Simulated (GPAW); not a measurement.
**STM contrast on Ti2CO2 MXene monolayer**

The cell holds 5 atoms: 2 O, 2 Ti and 1 C. Cell: a = 3.011 Å, b = 3.011 Å, c = 20.465 Å, α = 90.0°, β = 90.0°, γ = 120.0°. Vacuum lies along c.

```xyz
5
Lattice="3.0112 0.0000 0.0000 -1.5056 2.6078 0.0000 0.0000 0.0000 20.4649" Properties=species:S:1:pos:R:3
O     0.0000    1.7385    8.0000
Ti    1.5056    0.8693    8.9209
C     0.0000    0.0000   10.2325
Ti    0.0000    1.7385   11.5440
O     1.5056    0.8693   12.4649
```

* method: GPAW, PAW setups; slab in vacuum (and 1 further level or step)
* program: GPAW 26.7.0
* settings of one run: mode pw, cutoff 500 eV, PBE, k mesh (12, 12), fermi-dirac smearing, smearing width 0.05 eV, nbands 160, dipole on, probe 5.8 Å, height 4 Å, vac 8 Å, STM (-1, 1) V
* cost: 3 runs, 13 min in all on 1 thread of AMD EPYC 7R13 (Zen 3), shared host (the runs of this entry)
* notes: This run has no spin polarisation, although Ti can carry a moment. The images are of Tersoff-Hamann type: an s-wave tip, no tip-sample forces, heights closer than in a microscope. The runs had no spin polarisation, so a magnetic state, which thin layers of d-metal atoms can have, wasn’t tested. The layer’s cell and atoms come from the relaxation; spin-orbit coupling and temperature are left out.
* work function, both faces: 5.74 eV
* dipole along the normal: 1.2e-4 e Å
* corrugation at -1 V: 1.60 Å as printed, 0.65 Å or less without short-wave noise
* corrugation at 1 V: 0.240 Å as printed, 0.11 Å or less without short-wave noise

At -1 V and 1 V GPAW's map carries short-wave noise, which can't be real at this height: without waves under 1.5 Å it spans 0.65 Å against 1.6 Å printed and 0.11 Å against 0.24 Å printed. The reading below uses the filtered value, which may still be too high. The corrugation at constant current is largest at -1 V, where the tip height varies by 0.65 Å over the cell. Negative sample bias images filled states, positive bias empty ones.

[Logs are printed without paths, hosts, clocks, repeated set-up lines and the standing remarks that a program may print on its own settings, such as how far it seeks lower states.]

[Hosts, paths, dates, database ids (printed as entryN), source tags and the programs' standing remarks are cut or masked in the printed files.]
